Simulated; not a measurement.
# S on Mo(100): change of the work function, part 2 of 5

Aim: the work function of Mo(100) at several coverages of S (top site), and the dipole that each adsorbate carries.

Plane-wave DFT, PBE-D3(BJ), built-in PAW (the session's first sound run).

So far, work function, upper face (eV): step 2 (the clean slab) 3.90.

### Step 3. The covered slab, k-mesh 5×5×1, coverage 0.25 ML

System of this step: Mo20S (S/Mo(100)). The cell holds 21 atoms: 20 Mo and 1 S. Cell: a = 6.300 Å, b = 6.300 Å, c = 26.819 Å, α = 90.0°, β = 90.0°, γ = 90.0°. Vacuum lies along c.

The clean slab as it ended is repeated in the plane and the adsorbate is set on one face; the cell's size fixes the coverage, and the k-mesh shrinks with it to keep the sampling density about even. Adsorbate and upper layers relax, since the dipole depends on the height.

input.yaml

```yaml
crystal:
  lattice:
    - [6.3, 0.0, 0.0]
    - [0.0, 6.3, 0.0]
    - [0.0, 0.0, 26.8190823516]
  atoms:
    - { symbol: Mo, position: [0.0, 0.0, 0.3355819518] }
    - { symbol: Mo, position: [0.25, 0.25, 0.3943087933] }
    - { symbol: Mo, position: [0.0, 0.0, 0.4511595432] }
    - { symbol: Mo, position: [0.25, 0.25, 0.5117787897] }
    - { symbol: Mo, position: [0.0, 0.0, 0.5630163685] }
    - { symbol: Mo, position: [0.0, 0.5, 0.3355819518] }
    - { symbol: Mo, position: [0.25, 0.75, 0.3943087933] }
    - { symbol: Mo, position: [0.0, 0.5, 0.4511595432] }
    - { symbol: Mo, position: [0.25, 0.75, 0.5117787897] }
    - { symbol: Mo, position: [0.0, 0.5, 0.5630163685] }
    - { symbol: Mo, position: [0.5, 0.0, 0.3355819518] }
    - { symbol: Mo, position: [0.75, 0.25, 0.3943087933] }
    - { symbol: Mo, position: [0.5, 0.0, 0.4511595432] }
    - { symbol: Mo, position: [0.75, 0.25, 0.5117787897] }
    - { symbol: Mo, position: [0.5, 0.0, 0.5630163685] }
    - { symbol: Mo, position: [0.5, 0.5, 0.3355819518] }
    - { symbol: Mo, position: [0.75, 0.75, 0.3943087933] }
    - { symbol: Mo, position: [0.5, 0.5, 0.4511595432] }
    - { symbol: Mo, position: [0.75, 0.75, 0.5117787897] }
    - { symbol: Mo, position: [0.5, 0.5, 0.5630163685] }
    - { symbol: S, position: [0.0, 0.0, 0.6644180482] }
kpoints:
  mp_grid: { grid: [5, 5, 1] }
hamiltonian:
  xc: pbe
  dispersion: d3bj
scf:
  occupations: { method: fermi_dirac, width: 0.1 }
  convergence: { dr2_threshold: 1.0e-08 }
efield:
  axis: 3
  dipole_correction: true
  ramp_position: 0.97
  ramp_width: 0.06
relax:
  f_tol: 0.02
  max_steps: 60
  constraints: [{ sites: [0, 1, 5, 6, 10, 11, 15, 16] }]
output:
  bader: true
  dos: { projected: true, e_range: [-8, 4] }
  write_potential: true
  write_density: true
  volumetric_format: npy
  elf: true
```

Run with:

```console
> dft run input.yaml --threads 4 --pin off --max-ram 12288MiB --backend cpu --events-out ev --progress --plain --runs-dir out
```

Numbers of over 12 decimals in the logs are rounded to 6 here.

What it wrote:

```text
[...]
Crystal: 21 atoms, lattice volume = 1064.449 Å³
Basis set: ecut = 420 eV, 20845 PW (Γ), exchange–correlation on 90×90×360 points (8 copies of the dense FFT grid, shifted against one another)
Bands: 172, of which v1, the nominal top of the filled ones, is band 143 counted from 1 (142 counted from 0)
Symmetry: 8 space group operations
[...]
k-points: 6 of 25
[...]
SCF iter   1: F=—  HF=-100016.796435 eV  |F-HF|=—  |Δ(HF+E_count)|=         —  Δρ=8.38e-3  dr2=5.14e0  ethr=1.77e-3  p=-0.379 e·Å  D=-6.45e-2 V/Å  ΔV_dip=1.73 eV  dr2_dipole=4.81e-1  V_vac-E_F(+/−)=5.69/3.96 eV  ⟨swp⟩=11.2  Hψ=5295  notcnv=0
[...]
SCF iter  11: F=-100016.593752 eV  HF=-100016.593752 eV  |F-HF|=4.87e-9  |Δ(HF+E_count)|=   1.97e-8  Δρ=3.92e-7  dr2=5.66e-9  ethr=3.50e-12  p=-0.414 e·Å  D=-7.04e-2 V/Å  ΔV_dip=1.89 eV  dr2_dipole=3.10e-10  V_vac-E_F(+/−)=5.89/4.00 eV  ⟨swp⟩=12.8  Hψ=7807  notcnv=0
SCF 1 converged in 11 iterations: F = -100016.593752 eV  dr2 = 5.66e-9
[...]
relax step   1: F+E_penalty+E_count = -100016.59375151 eV  Δ(F+E_penalty+E_count) = +0.000e0 eV  max|allowed force component| = 4.179e0 eV/Å  Δτ_max = 0.0000 Å  (11 SCF iters, accepted)
[...]
SCF iter  10: F=-100017.847192 eV  HF=-100017.847192 eV  |F-HF|=9.39e-9  |Δ(HF+E_count)|=   5.65e-8  Δρ=4.16e-7  dr2=4.33e-9  ethr=3.50e-12  p=-0.283 e·Å  D=-4.82e-2 V/Å  ΔV_dip=1.29 eV  dr2_dipole=1.41e-11  V_vac-E_F(+/−)=5.30/4.01 eV  ⟨swp⟩=11.0  Hψ=7463  notcnv=0
SCF 2 converged in 10 iterations: F = -100017.847192 eV  dr2 = 4.33e-9
relax step   2: F+E_penalty+E_count = -100017.84719239 eV  Δ(F+E_penalty+E_count) = -1.253e0 eV  max|allowed force component| = 2.941e0 eV/Å  Δτ_max = 0.1947 Å  (10 SCF iters, accepted)
[...]
SCF iter  10: F=-100018.043266 eV  HF=-100018.043266 eV  |F-HF|=2.33e-10  |Δ(HF+E_count)|=   2.29e-8  Δρ=5.12e-7  dr2=8.92e-9  ethr=3.50e-12  p=-0.131 e·Å  D=-2.23e-2 V/Å  ΔV_dip=0.60 eV  dr2_dipole=5.15e-10  V_vac-E_F(+/−)=4.60/4.00 eV  ⟨swp⟩=11.0  Hψ=7527  notcnv=0
SCF 3 converged in 10 iterations: F = -100018.043266 eV  dr2 = 8.92e-9
relax step   3: F+E_penalty+E_count = -100018.04326626 eV  Δ(F+E_penalty+E_count) = -1.961e-1 eV  max|allowed force component| = 3.625e0 eV/Å  Δτ_max = 0.1950 Å  (10 SCF iters, accepted)
[...]
relax step   4: F+E_penalty+E_count = -100018.19721313 eV  Δ(F+E_penalty+E_count) = -1.539e-1 eV  max|allowed force component| = 1.056e0 eV/Å  Δτ_max = 0.1933 Å  (10 SCF iters, accepted)
[...]
relax step   5: F+E_penalty+E_count = -100018.22613912 eV  Δ(F+E_penalty+E_count) = -2.893e-2 eV  max|allowed force component| = 4.952e-1 eV/Å  Δτ_max = 0.1287 Å  (10 SCF iters, accepted)
[...]
relax step   6: F+E_penalty+E_count = -100018.24374433 eV  Δ(F+E_penalty+E_count) = -1.761e-2 eV  max|allowed force component| = 6.511e-2 eV/Å  Δτ_max = 0.0512 Å  (9 SCF iters, accepted)
SCF iter   1: F=—  HF=-100018.244233 eV  |F-HF|=—  |Δ(HF+E_count)|=         —  Δρ=1.08e-4  dr2=3.36e-4  ethr=1.11e-6  p=-0.185 e·Å  D=-3.14e-2 V/Å  ΔV_dip=0.84 eV  dr2_dipole=1.06e-4  V_vac-E_F(+/−)=4.84/4.00 eV  ⟨swp⟩=2.0  Hψ=1602  notcnv=0
[...]
SCF iter   7: F=-100018.243884 eV  HF=-100018.243884 eV  |F-HF|=2.18e-9  |Δ(HF+E_count)|=   1.48e-8  Δρ=1.89e-7  dr2=6.62e-10  ethr=3.50e-12  p=-0.186 e·Å  D=-3.16e-2 V/Å  ΔV_dip=0.85 eV  dr2_dipole=4.56e-12  V_vac-E_F(+/−)=4.85/4.00 eV  ⟨swp⟩=10.0  Hψ=6993  notcnv=0
SCF 7 converged in 7 iterations: F = -100018.243884 eV  dr2 = 6.62e-10
relax step   7: F+E_penalty+E_count = -100018.24388385 eV  Δ(F+E_penalty+E_count) = -1.395e-4 eV  max|allowed force component| = 2.622e-3 eV/Å  Δτ_max = 0.0027 Å  (7 SCF iters, accepted)
NSCF: frozen V_eff on 6 k-points
[...]
SCF converged after 7 iterations
Free energy (F): -100018.243884 eV
[...]
Internal energy: -100017.456319 eV  (E = F + TS)
E sigma→0 (E₀):  -100017.850101 eV
Entropy (-TS):   -0.787565 eV (-37.503 meV/atom)
Fermi energy:    3.321882 eV
Dipole field:    D = -0.031574 V/Å  (p = -0.185737 e·Å, saw-weighted, corrected)
Work function:   Φ+ = 4.8483 eV   Φ− = 4.0015 eV
[...]
--- Forces (eV/Å), atoms counted from 1 ---
  atom   1  Mo     0.00000000     0.00000000     1.25564824
  atom   2  Mo    -0.03022707    -0.03022707    -1.19409634
  atom   3  Mo    -0.00000000     0.00000000    -0.00010430
  atom   4  Mo     0.00055190     0.00055190     0.00009668
  atom   5  Mo     0.00000000     0.00000000     0.00097062
  atom   6  Mo     0.00000000     0.00000000     1.19797248
  atom   7  Mo    -0.03022707     0.03022707    -1.19409634
  atom   8  Mo     0.00000000     0.00000000     0.00149862
  atom   9  Mo     0.00055190    -0.00055190     0.00009668
  atom  10  Mo    -0.00000000     0.00000000    -0.00262196
  atom  11  Mo     0.00000000     0.00000000     1.19797248
  atom  12  Mo     0.03022707    -0.03022707    -1.19409634
  atom  13  Mo     0.00000000     0.00000000     0.00149862
  atom  14  Mo    -0.00055190     0.00055190     0.00009668
  atom  15  Mo     0.00000000     0.00000000    -0.00262196
  atom  16  Mo     0.00000000     0.00000000     1.12672045
  atom  17  Mo     0.03022707     0.03022707    -1.19409634
  atom  18  Mo    -0.00000000     0.00000000    -0.00194190
  atom  19  Mo    -0.00055190    -0.00055190     0.00009668
  atom  20  Mo     0.00000000     0.00000000    -0.00093088
  atom  21  S     -0.00000000     0.00000000     0.00194822
  max |Σ_I F_I| component: 1.01e-5 eV/Å
--- Band table (eV; the first three rows and the last of 6) ---
  k-point 0: bands = [... 139 lower, 3.1460, 3.1536, 3.1996, 3.2567, 3.5184, 3.5184, 3.7649, 3.7649, ... 25 higher]
  k-point 1: bands = [... 139 lower, 3.2059, 3.3015, 3.3123, 3.4379, 3.4586, 3.6232, 3.6809, 3.7098, ... 25 higher]
  k-point 2: bands = [... 139 lower, 2.9214, 3.1621, 3.2337, 3.3748, 3.5947, 3.6373, 3.6483, 3.7659, ... 25 higher]
  k-point 5: bands = [... 139 lower, 2.9183, 2.9881, 3.0771, 3.1940, 3.2241, 3.2650, 3.2675, 3.2723, ... 25 higher]
--- Relaxed structure (7 steps of the walk, 7 accepted, 0 SCFs on fresh bases) ---
  F+E_penalty+E_count = -100018.24388385 eV   max|allowed force component| = 2.622e-3 eV/Å
  atoms:
    - { symbol: Mo, position: [0.0, 0.0, 0.3355819518] }
    - { symbol: Mo, position: [0.25, 0.25, 0.3943087933] }
    - { symbol: Mo, position: [0, 0.0, 0.451782] }
    - { symbol: Mo, position: [0.251539, 0.251539, 0.511583] }
    - { symbol: Mo, position: [0, 0.0, 0.570662] }
    - { symbol: Mo, position: [0.0, 0.5, 0.3355819518] }
    - { symbol: Mo, position: [0.25, 0.75, 0.3943087933] }
    - { symbol: Mo, position: [0, 0.5, 0.451395] }
    - { symbol: Mo, position: [0.251539, 0.748461, 0.511583] }
    - { symbol: Mo, position: [0, 0.5, 0.563397] }
    - { symbol: Mo, position: [0.5, 0.0, 0.3355819518] }
    - { symbol: Mo, position: [0.75, 0.25, 0.3943087933] }
    - { symbol: Mo, position: [0.5, 0.0, 0.451395] }
    - { symbol: Mo, position: [0.748461, 0.251539, 0.511583] }
    - { symbol: Mo, position: [0.5, 0.0, 0.563397] }
    - { symbol: Mo, position: [0.5, 0.5, 0.3355819518] }
    - { symbol: Mo, position: [0.75, 0.75, 0.3943087933] }
    - { symbol: Mo, position: [0.5, 0.5, 0.450186] }
    - { symbol: Mo, position: [0.748461, 0.748461, 0.511583] }
    - { symbol: Mo, position: [0.5, 0.5, 0.563025] }
    - { symbol: S, position: [0, 0.0, 0.650953] }
--- Bader charges: 21 sites ---
  site symbol  charge [e]  shift [e]
     0     Mo     -0.0668     0.0000
     1     Mo      0.0395     0.0000
     2     Mo      0.0189     0.0000
     3     Mo      0.0364     0.0001
     4     Mo      0.3715     0.0005
     5     Mo     -0.0686     0.0000
     6     Mo      0.0395     0.0000
     7     Mo      0.0770     0.0000
     8     Mo      0.0363     0.0001
     9     Mo      0.0341     0.0001
    10     Mo     -0.0686     0.0000
    11     Mo      0.0395     0.0000
    12     Mo      0.0770     0.0000
    13     Mo      0.0363     0.0001
    14     Mo      0.0341     0.0001
    15     Mo     -0.0689     0.0000
    16     Mo      0.0395     0.0000
    17     Mo      0.0628     0.0000
    18     Mo      0.0363     0.0001
    19     Mo     -0.0358     0.0001
    20      S     -0.6699     0.0006
  estimated error of the sums over rays = 9.0e-4 e
```

Run time: 6.9 min. Hardware: 4 threads of Arm Neoverse V1, shared host; peak memory 3.9 GiB; 27 min of CPU time.

Relaxation path:

```
step  energy less that of the first step (eV)  largest force component (eV/Å)
   1                                   0.0000                          4.1790
   2                                  -1.2534                          2.9406
   3                                  -1.4495                          3.6251
   4                                  -1.6035                          1.0562
   5                                  -1.6324                          0.4952
   6                                  -1.6500                          0.0651
   7                                  -1.6501                          0.0026
```

The run keeps the 8 symmetry operations that it works with, so distortions that break them were not tested.

The atoms that moved most (Å):

```
atom      dx      dy      dz  length
 S21   0.000   0.000  -0.361   0.361
 Mo5   0.000   0.000   0.205   0.205
Mo18   0.000   0.000  -0.026   0.026
 Mo3   0.000   0.000   0.017   0.017
 Mo4   0.010   0.010  -0.005   0.015
 Mo9   0.010  -0.010  -0.005   0.015
Mo14  -0.010   0.010  -0.005   0.015
Mo19  -0.010  -0.010  -0.005   0.015
```

Final coordinates:

```cif
data_structure
_symmetry_space_group_name_H-M 'P 1'
_symmetry_Int_Tables_number 1
_cell_length_a 6.3000
_cell_length_b 6.3000
_cell_length_c 26.8191
_cell_angle_alpha 90.000
_cell_angle_beta 90.000
_cell_angle_gamma 90.000
_cell_volume 1064.45
loop_
_atom_site_label
_atom_site_type_symbol
_atom_site_fract_x
_atom_site_fract_y
_atom_site_fract_z
_atom_site_occupancy
Mo1 Mo 0.00000 0.00000 0.33558 1
Mo2 Mo 0.25000 0.25000 0.39431 1
Mo3 Mo 0.00000 0.00000 0.45178 1
Mo4 Mo 0.25154 0.25154 0.51158 1
Mo5 Mo 0.00000 0.00000 0.57066 1
Mo6 Mo 0.00000 0.50000 0.33558 1
Mo7 Mo 0.25000 0.75000 0.39431 1
Mo8 Mo 0.00000 0.50000 0.45139 1
Mo9 Mo 0.25154 0.74846 0.51158 1
Mo10 Mo 0.00000 0.50000 0.56340 1
Mo11 Mo 0.50000 0.00000 0.33558 1
Mo12 Mo 0.75000 0.25000 0.39431 1
Mo13 Mo 0.50000 0.00000 0.45139 1
Mo14 Mo 0.74846 0.25154 0.51158 1
Mo15 Mo 0.50000 0.00000 0.56340 1
Mo16 Mo 0.50000 0.50000 0.33558 1
Mo17 Mo 0.75000 0.75000 0.39431 1
Mo18 Mo 0.50000 0.50000 0.45019 1
Mo19 Mo 0.74846 0.74846 0.51158 1
Mo20 Mo 0.50000 0.50000 0.56303 1
S21 S 0.00000 0.00000 0.65095 1
```

Numbers from this step:

```
energy at zero smearing        : -100017.8501 eV
work function, upper face      : 4.848 eV
work function, lower face      : 4.001 eV
dipole along the normal        : -0.1857 e·Å
step between the vacuum levels : 0.8468 eV
```

Running mean over 1.575 Å of the planar mean; the ramp of the sawtooth is left out. Electron's electrostatic potential energy less the Fermi level against z:

z (Å), electron's electrostatic potential energy less the Fermi level (eV) and a bar from the least value:
```
        4        4.0 #############################
        5        4.0 #############################
        6        3.9 ############################
        7        3.3 ###########################
        8       -2.5 ##################
        9      -11.5 ####
       10      -12.5 ##
       11      -13.3 #
       12      -13.0 #
       13      -12.4 ##
       14      -13.7 
       15      -12.8 #
       16       -4.4 ###############
       17        1.8 #########################
       18        2.9 ###########################
       19        4.6 ##############################
       20        4.8 ##############################
       21        4.8 ##############################
       22        4.8 ##############################
       23        4.8 ##############################
```

The density of states has structure finer than the step of the table below, so its rows give means over 0.25 eV, whole bins alone (the curve runs from -8 to 1.68 eV). Peaks (eV: height): -3.010: 70.6, -2.860: 51.1, -2.770: 86.6, -2.650: 52.5, 0.960: 50.4, 1.110: 55.6, 1.560: 55.0.

The density of states by energy, zero at the Fermi level; means over each step:

```
energy (eV)  density of states (states/eV a cell)
      -6.75                                     0
      -6.50                                 0.378
      -6.25                                  1.40
      -6.00                                  1.35
      -5.75                                  2.43
      -5.50                                  1.28
      -5.25                                 0.894
      -5.00                                  6.57
      -4.75                                  16.7
      -4.50                                  21.7
      -4.25                                  18.8
      -4.00                                  18.2
      -3.75                                  16.3
      -3.50                                  34.4
      -3.25                                  33.3
      -3.00                                  32.7
      -2.75                                  37.1
      -2.50                                  26.9
      -2.25                                  24.4
      -2.00                                  22.7
      -1.75                                  29.8
      -1.50                                  22.7
      -1.25                                  26.1
      -1.00                                  20.0
      -0.75                                  23.9
      -0.50                                  16.9
      -0.25                                  19.8
       0.00                                  26.4
       0.25                                  21.2
       0.50                                  22.2
       0.75                                  21.2
       1.00                                  28.3
       1.25                                  28.9
       1.50                                  37.9
```

Projected DOS per atom over height of the atomic layer and energy from the Fermi level. Layers: Mo4 Mo4 Mo4 Mo4 Mo4 S from below.

Ten even steps from '_' (0.00 states/eV) to '@' (2.57 states/eV), each cell a mean:
```
%%##****++..
**==++--==..
++::--::++::
@@::--..++..
**..::..**..
##--..::==__
++------++..
============
++==--====--
==++--====@@
==##++##**%%
++######++++
..======--::
..==**==..__
..==++==..__
____..______
____________
____________
____________
____________
____________
____________
```
Columns: height of the atomic layer (Å) from 9 to 17.5 (not evenly spaced); rows upwards: energy from the Fermi level (eV) from -7.96 to 1.65.

Electrostatic potential energy in the ca plane at fractional y = 0.000, with atoms of Mo and S within 0.2 Å of it. With pseudopotentials it is smooth inside the atoms' cores, unlike the true potential.

Values in eV, 9 rows by 16 columns, each cell a mean:
```
-51 -24   1 -45 -33   3 -33 -45 -13 -26   4   8   8   8   8   8
 -4   1   4  -3  -1   4  -1  -3   4   2   7   8   8   8   8   8
  1   3   4   1   2   4   1   2   7   8   8   8   8   8   8   8
-40 -18   2 -35 -25   2 -34 -26   4   7   8   8   8   8   8   8
-64 -35   0 -59 -44   0 -57 -47   2   7   8   8   8   8   8   8
-24  -9   3 -21 -14   3 -20 -15   5   7   8   8   8   8   8   8
  3   4   4   3   4   4   3   3   7   7   8   8   8   8   8   8
-14  -4   4 -12  -7   4  -7 -12   1  -5   7   8   8   8   8   8
-61 -32   0 -54 -42   2 -41 -54 -18 -29   3   8   8   8   8   8
```
Columns run along c (16.0 Å, from fractional 0.31 to 0.91 of the cell; values clipped at the 3rd and 97th percentile), rows up along a (6.3 Å). Atoms in or near the plane, at fractional coordinates: Mo at (0.34, 0.00), Mo at (0.45, 0.00), Mo at (0.57, 0.00), Mo at (0.34, 0.50), Mo at (0.45, 0.50), Mo at (0.56, 0.50), S at (0.65, 0.00).

ELF in the ca plane at fractional y = 0.000, with atoms of Mo and S within 0.2 Å of it. It is the smooth field of the valence electrons, not physical close to the nuclei.

Ten even steps from '0' (0.00) to '9' (0.92), each cell a mean:
```
76673232476762331576755852699853100000000000
56653443356642442357634888999742000000000000
22223444322223444333213788887531000000000000
33344434433344445543222466665310000000000000
33334444433344444432221223332100000000000000
23323444322223443222211000100000000000000000
57653443356642443466520000000000000000000000
76673232476762333766740000000000000000000000
75574231474662333755740000000000000000000000
77763342377752443677730000000000000000000000
34433443234323443344310000000000000000000000
22234444432234444322211112221000000000000000
33344434543344444543222345543210000000000000
22234444422234444432213678876421000000000000
34433443234433443245424889998642000000000000
77763342377752332477744875899852100000000000
75574232474662232674665840599863100000000000
```
Columns run along c (16.0 Å, from fractional 0.31 to 0.91 of the cell), rows up along a (6.3 Å). Atoms in or near the plane, at fractional coordinates: Mo at (0.34, 0.00), Mo at (0.45, 0.00), Mo at (0.57, 0.00), Mo at (0.34, 0.50), Mo at (0.45, 0.50), Mo at (0.56, 0.50), S at (0.65, 0.00).

Valence density in the ca plane at fractional y = 0.000, with atoms of Mo and S within 0.2 Å of it. It is the smooth field of the valence electrons, not physical close to the nuclei.

Ten even steps from '0' (0.0 e/Å³) to '9' (6.5 e/Å³), each cell a mean:
```
59951000269830000279831111110000000000000000
24420000124310000134310111100000000000000000
00000000000000000001000000000000000000000000
00000000000000000000000000000000000000000000
00000000000000000000000000000000000000000000
00100000001000000000000000000000000000000000
24420000134310000244200000000000000000000000
59951000279830001599510000000000000000000000
69961000289941001699610000000000000000000000
37741000157620001377400000000000000000000000
12210000012100000122100000000000000000000000
00000000000000000000000000000000000000000000
00000000000000000000000000000000000000000000
00000000000000000000000000000000000000000000
12210000012100000012100011000000000000000000
37741000157620000257621111110000000000000000
69961000279941000389941110110000000000000000
```
Columns run along c (16.0 Å, from fractional 0.31 to 0.91 of the cell), rows up along a (6.3 Å). Atoms in or near the plane, at fractional coordinates: Mo at (0.34, 0.00), Mo at (0.45, 0.00), Mo at (0.57, 0.00), Mo at (0.34, 0.50), Mo at (0.45, 0.50), Mo at (0.56, 0.50), S at (0.65, 0.00).

The relaxation took 7 steps and lowered the energy by 1.7 eV; the largest force on the free atoms ends at 0.0026 eV/Å.

By hand: a sheet of dipoles makes a step −p/(ε₀A) in the electron's potential. With e/ε₀ = 180.95 V·Å, p = -0.1857 e·Å and A = 39.69 Å², that is −180.95 × (-0.1857) / 39.69 = +0.847 eV, and the two vacuum levels of the run differ by +0.847 eV.

The covered face has 4.85 eV, +0.95 eV against the clean one; the bare back face has moved by +0.01 eV, a measure of how thin the slab is.

[end of part 2 of 5]

[Logs are printed without paths, hosts, clocks, repeated set-up lines and the standing remarks that a program may print on its own settings, such as how far it seeks lower states.]

[Hosts, paths, dates, database ids (printed as entryN), source tags and the programs' standing remarks are cut or masked in the printed files.]

[Maps of the electrostatic potential energy from the program leave out the sawtooth potential of an applied field or a dipole correction, so their vacuum need not be flat; planar profiles and work functions include it.]

[The density of states shown here was stored with 400 of the rows of the run's finer table, so its peaks can read low, often by over a quarter, or be missed, and its means over a window can be off by a tenth or more.]
